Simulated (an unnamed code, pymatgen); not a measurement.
# Indexing a powder pattern

The list is the powder pattern of one crystalline phase, taken with neutrons of λ = 1.594 Å. Its formula is LiPPdO4. Its calculated density is 4.38 g/cm³.

Simulated with pymatgen: kinematic powder neutron diffraction, constant wavelength, bound coherent scattering lengths of natural elements, Lorentz factor 1/(sin² θ cos θ), nuclear scattering alone; no thermal factor. In this Laue class inequivalent planes fall at the same angle; a line is named by one strong member, which may differ between radiations. Listed are lines of intensity 0.1 or more between 0° and 50°.

```
2θ (°)   d (Å)      I
23.992  3.8346   89.6
24.213  3.8002   11.8
33.865  2.7365    6.0
34.507  2.6871    0.7
42.066  2.2207   48.0
42.468  2.2006  100.0
49.125  1.9173    5.6
49.601  1.9001   14.3
```

**Task.** Index the lines, give the cell and say what the absences tell of the space group.

A cell with tetragonal axes accounts for every line: 1/d² = (h² + k²)/a² + l²/c². Least squares over the listed lines gives 1/a² = 0.034624 and 1/c² = 0.033384 Å⁻².

```
2θ (°)  1/d² obs  hkl  1/d² calc
23.992   0.06801  101    0.06801
24.213   0.06925  110    0.06925
33.865   0.13354  002    0.13354
34.507   0.13849  200    0.13849
42.066   0.20279  112    0.20278
42.468   0.20650  211    0.20650
49.125   0.27203  202    0.27203
49.601   0.27699  220    0.27699
```

Cell: a = 5.3742 Å, c = 5.4730 Å; volume 158.1 Å³.

All indices obey h+k+l=2n, so the lattice is body-centred (I). The space group sets no further condition on zones or rows. Absences alone leave I4, I-4, I4/m, I422, I4mm, I-4m2, I-42m and I4/mmm; intensities must choose among them.

Z = ρV/(1.6605 M) = 4.38 × 158.1/(1.6605 × 208.33) = 2.00, so Z = 2.

Structure used (LiPPdO₄, I-4 (no. 82)):

| site | atom | x | y | z |
| --- | --- | --- | --- | --- |
| 2a | Pd | 0 | 0 | 0 |
| 2d | P | 1/2 | 0 | 1/4 |
| 8g | O | 0.1641 | 0.3316 | 0.5865 |
| 2b | Li | 0 | 0 | 1/2 |

A made-up structure: cell and coordinates come from a r2SCAN relaxation of a made-up starting structure.

What the underlying runs cost (LiPPdO4), all on 4 threads of Intel Xeon Platinum 8375C at 2.90GHz (Ice Lake), shared host:

| program | run | level | atoms | k-mesh | cutoff | wall time |
| --- | --- | --- | --- | --- | --- | --- |
| pymatgen | neutron powder pattern | – | – | – | – | 1.3 s |
| unnamed code | cell relaxation | r2SCAN | 7 | 8×8×8 | 500 eV | 99 s |

[Logs are printed without paths, hosts, clocks, repeated set-up lines and the standing remarks that a program may print on its own settings, such as how far it seeks lower states.]

[A formula made up here can match a known compound.]
